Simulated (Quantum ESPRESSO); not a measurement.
# GaP: band edges, effective masses and transport, part 4 of 7

Aim: where do the bands of GaP have their extrema, how heavy are electrons and holes, and what Seebeck coefficient follows?

Quantum ESPRESSO 7.5; DFT PBEsol, scalar-relativistic, plane waves, GBRV ultrasoft pseudopotentials.

So far, gap on the ground-state mesh (eV): step 2 (a first look on a coarse mesh) 1.51; step 3 (relaxation) 1.49. The relaxed cell has a = 5.430 Å (conventional setting).

## Step 5: Band mesh and path

A mesh of 18×18×18 points at fixed density shows where the extrema lie and feeds the interpolation.

nscf.in

```
&CONTROL
  verbosity = 'high'
  calculation = 'nscf'
  prefix      = 'x'
  outdir      = './tmp'
  pseudo_dir  = './pseudo'
/
&SYSTEM
  nbnd = 20
  ibrav       = 0
  nat         = 2
  ntyp        = 2
  ecutwfc     = 45.0
  ecutrho     = 270.0
  occupations = 'fixed'
/
&ELECTRONS
  diago_full_acc = .true.
  diago_thr_init = 1.0d-9
  conv_thr         = 1.0d-12
  mixing_beta      = 0.7
  electron_maxstep = 100
/
ATOMIC_SPECIES
 Ga     69.7230  Ga.upf
 P      30.9738  P.upf
CELL_PARAMETERS angstrom
     0.000000000    2.714873255    2.714873255
     2.714873255    0.000000000    2.714873255
     2.714873255    2.714873255    0.000000000
ATOMIC_POSITIONS crystal
 Ga     0.000000000   0.000000000   0.000000000
 P      0.250000000   0.250000000   0.250000000
K_POINTS automatic
 18 18 18 0 0 0
```

On the command line:

```console
OMP_NUM_THREADS=1 mpirun -n 4 pw.x -nk 4 -in nscf.in > nscf.out
```

Output:

```text
[banner, memory and clock lines left out]
Program PWSCF v.7.5

     Atomic positions and unit cell read from directory:
     ./tmp/x.save/

     Message from routine setup:
     using ibrav=0 with symmetry is DISCOURAGED, use correct ibrav instead

     G-vector sticks info

     bravais-lattice index     =            0
     lattice parameter (alat)  =       7.2554  a.u.
     unit-cell volume          =     270.0693 (a.u.)^3
     number of atoms/cell      =            2
     number of atomic types    =            2
     number of electrons       =        24.00
     number of Kohn-Sham states=           20
     kinetic-energy cutoff     =      45.0000  Ry
     charge density cutoff     =     270.0000  Ry
     Exchange-correlation= SLA  PW   PSX  PSC
                           (   1   4  10   8   0   0   0)

     celldm(1)=   7.255434  celldm(2)=   0.000000  celldm(3)=   0.000000
     celldm(4)=   0.000000  celldm(5)=   0.000000  celldm(6)=   0.000000

     crystal axes: (cart. coord. in units of alat)
               a(1) = (   0.000000   0.707107   0.707107 )
               a(2) = (   0.707107   0.000000   0.707107 )
               a(3) = (   0.707107   0.707107   0.000000 )

     reciprocal axes: (cart. coord. in units 2 pi/alat)
               b(1) = ( -0.707107  0.707107  0.707107 )
               b(2) = (  0.707107 -0.707107  0.707107 )
               b(3) = (  0.707107  0.707107 -0.707107 )

     PseudoPot. # 1 for Ga read from file:
     ./pseudo/Ga.upf
     Pseudo is Ultrasoft + core correction, Zval = 19.0
     Using radial grid of  871 points,  6 beta functions with:
                l(1) =   0
                l(2) =   0
                l(3) =   1
                l(4) =   1
                l(5) =   2
                l(6) =   2
     Q(r) pseudized with  8 coefficients,  rinner =    1.250   1.250   1.250
                                                       1.250   1.250

     PseudoPot. # 2 for P  read from file:
     ./pseudo/P.upf
     Pseudo is Ultrasoft + core correction, Zval =  5.0
     Using radial grid of  903 points,  6 beta functions with:
                l(1) =   0
                l(2) =   0
                l(3) =   1
                l(4) =   1
                l(5) =   2
                l(6) =   2
     Q(r) pseudized with  8 coefficients,  rinner =    1.300   1.300   1.300
                                                       1.300   1.300

     atomic species   valence    mass     pseudopotential
     Ga               19.00    69.72300     Ga( 1.00)
     P                 5.00    30.97380     P ( 1.00)

     24 Sym. Ops. (no inversion) found

   Cartesian axes

     site n.     atom                  positions (alat units)
         1        Ga     tau(   1) = (   0.0000000   0.0000000   0.0000000  )
         2        P      tau(   2) = (   0.3535534   0.3535534   0.3535534  )

   Crystallographic axes

     site n.     atom                  positions (cryst. coord.)
         1        Ga     tau(   1) = (  0.0000000  0.0000000  0.0000000  )
         2        P      tau(   2) = (  0.2500000  0.2500000  0.2500000  )

     number of k points=   195
                       cart. coord. in units 2pi/alat
        k(    1) = (   0.0000000   0.0000000   0.0000000), wk =   0.0003429
        k(    2) = (   0.0392837   0.0392837  -0.0392837), wk =   0.0027435
        k(    3) = (   0.0785674   0.0785674  -0.0785674), wk =   0.0027435
        k(    4) = (   0.1178511   0.1178511  -0.1178511), wk =   0.0027435
        k(    5) = (   0.1571348   0.1571348  -0.1571348), wk =   0.0027435
        k(    6) = (   0.1964186   0.1964186  -0.1964186), wk =   0.0027435
        [...]

                       cryst. coord.
        k(    1) = (   0.0000000   0.0000000   0.0000000), wk =   0.0003429
        k(    2) = (  -0.0000000  -0.0000000   0.0555556), wk =   0.0027435
        k(    3) = (  -0.0000000  -0.0000000   0.1111111), wk =   0.0027435
        k(    4) = (   0.0000000   0.0000000   0.1666667), wk =   0.0027435
        k(    5) = (  -0.0000000  -0.0000000   0.2222222), wk =   0.0027435
        k(    6) = (  -0.0000000  -0.0000000   0.2777778), wk =   0.0027435
        [...]

     Dense  grid:    20179 G-vectors     FFT dimensions: (  40,  40,  40)

     Smooth grid:    11017 G-vectors     FFT dimensions: (  32,  32,  32)

     Dynamical RAM for                 wfc:       0.42 MB

     Dynamical RAM for     wfc (w. buffer):       0.42 MB

     Dynamical RAM for           str. fact:       0.62 MB

     Dynamical RAM for           local pot:       0.00 MB

     Dynamical RAM for          nlocal pot:       0.76 MB

     Dynamical RAM for                qrad:       2.64 MB

     Dynamical RAM for          rho,v,vnew:       2.39 MB

     Dynamical RAM for           G-vectors:       1.24 MB

     Dynamical RAM for          h,s,v(r/c):       0.07 MB

     Dynamical RAM for          <psi|beta>:       0.01 MB

     Dynamical RAM for                 psi:       0.84 MB

     Dynamical RAM for                hpsi:       0.84 MB

     Dynamical RAM for                spsi:       0.84 MB

     Dynamical RAM for      wfcinit/wfcrot:       0.85 MB

     Dynamical RAM for           addusdens:      14.62 MB

     The potential is recalculated from file :
     ./tmp/x.save/charge-density

     Starting wfcs are   16 randomized atomic wfcs +    4 random wfcs

     Band Structure Calculation
     Davidson diagonalization with overlap

     Computing kpt #:     1  of    49 on this pool

     Computing kpt #:     2  of    49 on this pool

     Computing kpt #:     3  of    49 on this pool

     Computing kpt #:     4  of    49 on this pool

     Computing kpt #:     5  of    49 on this pool

     Computing kpt #:     6  of    49 on this pool

     Computing kpt #:     7  of    49 on this pool

     Computing kpt #:     8  of    49 on this pool

     Computing kpt #:     9  of    49 on this pool

     Computing kpt #:    10  of    49 on this pool

     Computing kpt #:    11  of    49 on this pool

     Computing kpt #:    12  of    49 on this pool

     Computing kpt #:    13  of    49 on this pool

     Computing kpt #:    14  of    49 on this pool

     Computing kpt #:    15  of    49 on this pool

     Computing kpt #:    16  of    49 on this pool

[...]
Computing kpt #:    42  of    49 on this pool

     Computing kpt #:    43  of    49 on this pool

     Computing kpt #:    44  of    49 on this pool

     Computing kpt #:    45  of    49 on this pool

     Computing kpt #:    46  of    49 on this pool

     Computing kpt #:    47  of    49 on this pool

     Computing kpt #:    48  of    49 on this pool

     Computing kpt #:    49  of    49 on this pool

     ethr =  1.00E-09,  avg # of iterations = 40.7

     End of band structure calculation

          k = 0.0000 0.0000 0.0000 (  1411 PWs)   bands (ev):

   -86.0833 -86.0833 -86.0833  -6.7303  -6.7303  -6.7303  -6.6251  -6.6251
    -4.8225   7.7888   7.7888   7.7888   9.6233  11.6085  11.6085  11.6085
    16.4124  17.4979  17.4979  20.1083

          k = 0.0393 0.0393-0.0393 (  1387 PWs)   bands (ev):

   -86.0830 -86.0830 -86.0830  -6.7335  -6.7293  -6.7293  -6.6251  -6.6251
    -4.7811   7.3136   7.7361   7.7361   9.9234  11.6784  11.6891  11.6891
    16.6279  17.3077  17.3077  19.8966

          k = 0.0786 0.0786-0.0786 (  1384 PWs)   bands (ev):

   -86.0830 -86.0830 -86.0828  -6.7425  -6.7263  -6.7263  -6.6251  -6.6251
    -4.6581   6.3869   7.5958   7.5958  10.2124  11.9011  11.9011  12.0483
    16.9415  16.9415  17.1791  19.5020

          k = 0.1179 0.1179-0.1179 (  1381 PWs)   bands (ev):

   -86.0830 -86.0830 -86.0826  -6.7555  -6.7220  -6.7220  -6.6250  -6.6250
    -4.4575   5.3644   7.4063   7.4063  10.1750  12.1686  12.1686  12.7734
    16.6548  16.6548  17.6895  19.4329

     [... levels at further points cut ...]
          k =-0.7071 0.3143-0.0000 (  1378 PWs)   bands (ev):

   -86.0828 -86.0828 -86.0827  -6.8356  -6.6888  -6.6672  -6.6424  -6.6153
    -1.6664   1.1360   4.1340   4.2788  12.1466  12.3913  14.1033  14.1069
    19.3859  19.6215  21.4784  21.5834

     highest occupied, lowest unoccupied level (ev):     7.7888    9.2395

     XML data file, pseudopotentials, collected wavefunctions
```

It took 18 s on 4 MPI ranks of Arm Neoverse V1, shared host; peak memory 0.08 GiB; 72 s of CPU time.

This step gave:

```
gap on the band mesh : 1.451 eV
```

## Step 6: Bands along a path

Eigenvalues along a path through the zone show the dispersion between the points of the mesh.

A path through the symmetry points, for the eye.

bands.in, as its differences from nscf.in of step 5:

```diff
@@ -2,3 +2,3 @@
   verbosity = 'high'
-  calculation = 'nscf'
+  calculation = 'bands'
   prefix      = 'x'
@@ -33,3 +33,12 @@
  P      0.250000000   0.250000000   0.250000000
-K_POINTS automatic
- 18 18 18 0 0 0
+K_POINTS crystal
+ 50
+   0.000000000  0.000000000  0.000000000 1
+  -0.062500000 -0.062500000  0.000000000 1
+  -0.125000000 -0.125000000  0.000000000 1
+  -0.187500000 -0.187500000  0.000000000 1
+  -0.250000000 -0.250000000  0.000000000 1
+  -0.312500000 -0.312500000  0.000000000 1
+  -0.375000000 -0.375000000  0.000000000 1
+  -0.437500000 -0.437500000  0.000000000 1
+      [... 42 more points cut here ...]
```

On the command line:

```console
OMP_NUM_THREADS=1 mpirun -n 4 pw.x -nk 4 -in bands.in > bands.out
```

Output:

```text
[banner, memory and clock lines left out]
Program PWSCF v.7.5

     Atomic positions and unit cell read from directory:
     ./tmp/x.save/

     Message from routine setup:
     using ibrav=0 with symmetry is DISCOURAGED, use correct ibrav instead

     G-vector sticks info

     bravais-lattice index     =            0
     lattice parameter (alat)  =       7.2554  a.u.
     unit-cell volume          =     270.0693 (a.u.)^3
     number of atoms/cell      =            2
     number of atomic types    =            2
     number of electrons       =        24.00
     number of Kohn-Sham states=           20
     kinetic-energy cutoff     =      45.0000  Ry
     charge density cutoff     =     270.0000  Ry
     Exchange-correlation= SLA  PW   PSX  PSC
                           (   1   4  10   8   0   0   0)

     celldm(1)=   7.255434  celldm(2)=   0.000000  celldm(3)=   0.000000
     celldm(4)=   0.000000  celldm(5)=   0.000000  celldm(6)=   0.000000

     crystal axes: (cart. coord. in units of alat)
               a(1) = (   0.000000   0.707107   0.707107 )
               a(2) = (   0.707107   0.000000   0.707107 )
               a(3) = (   0.707107   0.707107   0.000000 )

     reciprocal axes: (cart. coord. in units 2 pi/alat)
               b(1) = ( -0.707107  0.707107  0.707107 )
               b(2) = (  0.707107 -0.707107  0.707107 )
               b(3) = (  0.707107  0.707107 -0.707107 )

     PseudoPot. # 1 for Ga read from file:
     ./pseudo/Ga.upf
     Pseudo is Ultrasoft + core correction, Zval = 19.0
     Using radial grid of  871 points,  6 beta functions with:
                l(1) =   0
                l(2) =   0
                l(3) =   1
                l(4) =   1
                l(5) =   2
                l(6) =   2
     Q(r) pseudized with  8 coefficients,  rinner =    1.250   1.250   1.250
                                                       1.250   1.250

     PseudoPot. # 2 for P  read from file:
     ./pseudo/P.upf
     Pseudo is Ultrasoft + core correction, Zval =  5.0
     Using radial grid of  903 points,  6 beta functions with:
                l(1) =   0
                l(2) =   0
                l(3) =   1
                l(4) =   1
                l(5) =   2
                l(6) =   2
     Q(r) pseudized with  8 coefficients,  rinner =    1.300   1.300   1.300
                                                       1.300   1.300

     atomic species   valence    mass     pseudopotential
     Ga               19.00    69.72300     Ga( 1.00)
     P                 5.00    30.97380     P ( 1.00)

     24 Sym. Ops. (no inversion) found

   Cartesian axes

     site n.     atom                  positions (alat units)
         1        Ga     tau(   1) = (   0.0000000   0.0000000   0.0000000  )
         2        P      tau(   2) = (   0.3535534   0.3535534   0.3535534  )

   Crystallographic axes

     site n.     atom                  positions (cryst. coord.)
         1        Ga     tau(   1) = (  0.0000000  0.0000000  0.0000000  )
         2        P      tau(   2) = (  0.2500000  0.2500000  0.2500000  )

     number of k points=    50
                       cart. coord. in units 2pi/alat
        k(    1) = (   0.0000000   0.0000000   0.0000000), wk =   0.0400000
        k(    2) = (   0.0000000   0.0000000  -0.0883883), wk =   0.0400000
        k(    3) = (   0.0000000   0.0000000  -0.1767767), wk =   0.0400000
        k(    4) = (  -0.0000000   0.0000000  -0.2651650), wk =   0.0400000
        k(    5) = (   0.0000000   0.0000000  -0.3535534), wk =   0.0400000
        k(    6) = (   0.0000000  -0.0000000  -0.4419417), wk =   0.0400000
        [...]

                       cryst. coord.
        k(    1) = (   0.0000000   0.0000000   0.0000000), wk =   0.0400000
        k(    2) = (  -0.0625000  -0.0625000   0.0000000), wk =   0.0400000
        k(    3) = (  -0.1250000  -0.1250000   0.0000000), wk =   0.0400000
        k(    4) = (  -0.1875000  -0.1875000   0.0000000), wk =   0.0400000
        k(    5) = (  -0.2500000  -0.2500000   0.0000000), wk =   0.0400000
        k(    6) = (  -0.3125000  -0.3125000   0.0000000), wk =   0.0400000
        [...]

     Dense  grid:    20179 G-vectors     FFT dimensions: (  40,  40,  40)

     Smooth grid:    11017 G-vectors     FFT dimensions: (  32,  32,  32)

     Dynamical RAM for                 wfc:       0.42 MB

     Dynamical RAM for     wfc (w. buffer):       0.42 MB

     Dynamical RAM for           str. fact:       0.62 MB

     Dynamical RAM for           local pot:       0.00 MB

     Dynamical RAM for          nlocal pot:       0.76 MB

     Dynamical RAM for                qrad:       2.64 MB

     Dynamical RAM for          rho,v,vnew:       2.39 MB

     Dynamical RAM for           G-vectors:       1.24 MB

     Dynamical RAM for          h,s,v(r/c):       0.07 MB

     Dynamical RAM for          <psi|beta>:       0.01 MB

     Dynamical RAM for                 psi:       0.84 MB

     Dynamical RAM for                hpsi:       0.84 MB

     Dynamical RAM for                spsi:       0.84 MB

     Dynamical RAM for      wfcinit/wfcrot:       0.85 MB

     Dynamical RAM for           addusdens:      14.62 MB

     The potential is recalculated from file :
     ./tmp/x.save/charge-density

     Starting wfcs are   16 randomized atomic wfcs +    4 random wfcs

     Band Structure Calculation
     Davidson diagonalization with overlap

     Computing kpt #:     1  of    13 on this pool

     Computing kpt #:     2  of    13 on this pool

     Computing kpt #:     3  of    13 on this pool

     Computing kpt #:     4  of    13 on this pool

     Computing kpt #:     5  of    13 on this pool

     Computing kpt #:     6  of    13 on this pool

     Computing kpt #:     7  of    13 on this pool

     Computing kpt #:     8  of    13 on this pool

     Computing kpt #:     9  of    13 on this pool

     Computing kpt #:    10  of    13 on this pool

     Computing kpt #:    11  of    13 on this pool

     Computing kpt #:    12  of    13 on this pool

     Computing kpt #:    13  of    13 on this pool

     ethr =  1.00E-09,  avg # of iterations = 37.3

     End of band structure calculation

          k = 0.0000 0.0000 0.0000 (  1411 PWs)   bands (ev):

   -86.0833 -86.0833 -86.0833  -6.7303  -6.7303  -6.7303  -6.6251  -6.6251
    -4.8225   7.7888   7.7888   7.7888   9.6233  11.6085  11.6085  11.6085
    16.4124  17.4979  17.4979  20.1083

          k = 0.0000 0.0000-0.0884 (  1387 PWs)   bands (ev):

   -86.0830 -86.0830 -86.0830  -6.7371  -6.7278  -6.7278  -6.6261  -6.6242
    -4.7527   7.2300   7.5881   7.5881  10.1520  11.4143  11.8836  11.8836
    16.7461  16.8861  17.5592  20.2496

          k = 0.0000 0.0000-0.1768 (  1387 PWs)   bands (ev):

   -86.0830 -86.0830 -86.0829  -6.7548  -6.7206  -6.7206  -6.6295  -6.6217
    -4.5463   6.2283   7.1186   7.1186  10.7417  11.2284  12.5750  12.5750
    15.7826  17.7131  17.7415  20.6728

          k =-0.0000 0.0000-0.2652 (  1375 PWs)   bands (ev):

   -86.0829 -86.0829 -86.0826  -6.7782  -6.7097  -6.7097  -6.6352  -6.6180
    -4.2116   5.1574   6.5731   6.5731  10.3180  11.6630  13.4880  13.4880
    15.1708  18.0404  18.9787  21.3720

     [... levels at further points cut ...]
          k = 0.0000 0.0000-0.7071 (  1362 PWs)   bands (ev):

   -86.0826 -86.0826 -86.0825  -6.8552  -6.6640  -6.6611  -6.6611  -6.6021
    -1.7635   0.9287   5.0387   5.0387   9.2826   9.4932  18.4047  18.4047
    18.9567  20.1003  20.6640  20.6640

     XML data file, pseudopotentials, collected wavefunctions
```

Wall time 5.2 s (4 MPI ranks); peak memory 0.08 GiB; 20 s of CPU time.

The electronic bands at the labelled points (eV, zero at the Fermi or highest occupied level of the dense run; v1 is the highest filled band, c1 the lowest empty one):

```
    point     v3     v2     v1    c1    c2     c3     c4
        Γ   0.00   0.00   0.00  1.83  3.82   3.82   3.82
  halfway  -3.71  -1.73  -1.73  2.07  3.65   6.73   6.73
        X  -6.86  -2.75  -2.75  1.49  1.70  10.62  10.62
  halfway  -6.80  -3.33  -2.64  1.71  2.65   9.51   9.68
        U  -6.64  -4.05  -2.31  2.06  4.74   8.21   8.22
jump to K  -6.64  -4.05  -2.31  2.06  4.74   8.21   8.22
  halfway  -4.29  -2.52  -0.68  3.27  4.91   4.95   5.79
        Γ   0.00   0.00   0.00  1.83  3.82   3.82   3.82
  halfway  -3.94  -0.68  -0.68  2.11  4.69   4.69   6.31
        L  -6.76  -1.15  -1.15  1.62  4.64   4.64   8.11
  halfway  -6.53  -3.28  -1.99  3.42  4.18   6.43   7.84
        W  -6.64  -3.68  -3.53  4.60  4.87   6.02   6.05
  halfway  -6.76  -3.25  -3.18  2.64  2.86   8.46   8.56
        X  -6.86  -2.75  -2.75  1.49  1.70  10.62  10.62
```

The electronic bands as a text plot (rows in eV, shown from -6.9 to 3.8 only):

```
    3.6 |++++ ++                      ++              ++    +
    3.2 |  ++   ++      +     +++++                  +
    2.7 |    +         +    ++     ++                        +
    2.3 | +   ++  +       ++         +  +++++       +         +
    1.8 |+      ++ +++++++            ++     +++++++           ++
    1.4 |         +++++                                         +
    0.9 |
    0.5 |
    0.0 |*                         ******
   -0.4 | *                      **  *  ****
   -0.9 |  **                   *  ***      ****
   -1.3 |    *                **                *****
   -1.7 |  ** **           ***   **      **          *
   -2.2 |       **        *        **               * **
   -2.6 |    *    ********      *          *         *  *       *
   -3.1 |             *       ** **                   *  *   ***
   -3.5 |     **       **                              *  ***
   -4.0 |                *****              *           **
   -4.4 |                       *
   -4.9 |       **                           **
   -5.3 |                     **
   -5.7 |         *         **                 *
   -6.2 |                  *
   -6.6 |          ********                     *****************
         Γ           X  U|K            Γ         L        W     X
```

The path shows an indirect gap of 1.45 eV (valence top at Γ, conduction bottom between Γ and X). The least direct gap is 1.83 eV.

(Part 4 of 7 ends here.)

[Launcher and loader lines and one remark on files are left out of these logs.]

[Logs are printed without paths, hosts, clocks, repeated set-up lines and the standing remarks that a program may print on its own settings, such as how far it seeks lower states.]

[Hosts, paths, dates, database ids (printed as entryN), source tags and the programs' standing remarks are cut or masked in the printed files.]
